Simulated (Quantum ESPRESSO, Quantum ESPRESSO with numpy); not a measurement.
# Calculated records

```
Band extrema and thermoelectric coefficients of YSb (invented, zincblende type)
1.0
     0.00000    3.47477    3.47477
     3.47477    0.00000    3.47477
     3.47477    3.47477    0.00000
Y Sb
1 1
Direct
  0.00000 0.00000 0.00000
  0.25000 0.25000 0.25000
# method: DFT PBE, scalar-relativistic, plane waves, SSSP efficiency pseudopotentials
# program: Quantum ESPRESSO 7.5 and Quantum ESPRESSO with numpy post-processing
# settings of one run: cutoff 45 Ry, 6×6×6 k-mesh, fixed occupations, SCF threshold 1.00e-11 Ry
# cost: 6 runs, 91 s in all on 4 MPI ranks of AMD EPYC 9R45 (Zen 5), shared host (the runs of this entry)
# notes: The structure was built from a prototype and need not be the compound’s stable phase. Semilocal functionals usually give gaps that are too small, and light masses that are too light along with them. Spin–orbit coupling is left out, which can shift and split bands of the heavier elements. The structure was built on a prototype and is not known to exist; its stability against other structures was not tested.
# gap: 1.468 eV, direct
# valence-band maximum: X
# conduction-band minimum: X
# electron masses (mₑ): 2.24, 3.67, 3.67
# electron valleys: 3
# hole valleys: 3
# hole masses along [100], from the top branch down (mₑ): 1.61, 1.61
# hole masses along [111], from the top branch down (mₑ): 2.83, 0.545
# Seebeck coefficient at 300 K, n-type 1e19 cm⁻³ (x, y, z): -513, -513, -513 µV/K
# Seebeck coefficient at 300 K, p-type 1e19 cm⁻³ (x, y, z): 565, 565, 565 µV/K
```

[Launcher and loader lines and one remark on files are left out of these logs.]

[Logs are printed without paths, hosts, clocks, repeated set-up lines and the standing remarks that a program may print on its own settings, such as how far it seeks lower states.]

[Hosts, paths, dates, database ids (printed as entryN), source tags and the programs' standing remarks are cut or masked in the printed files.]
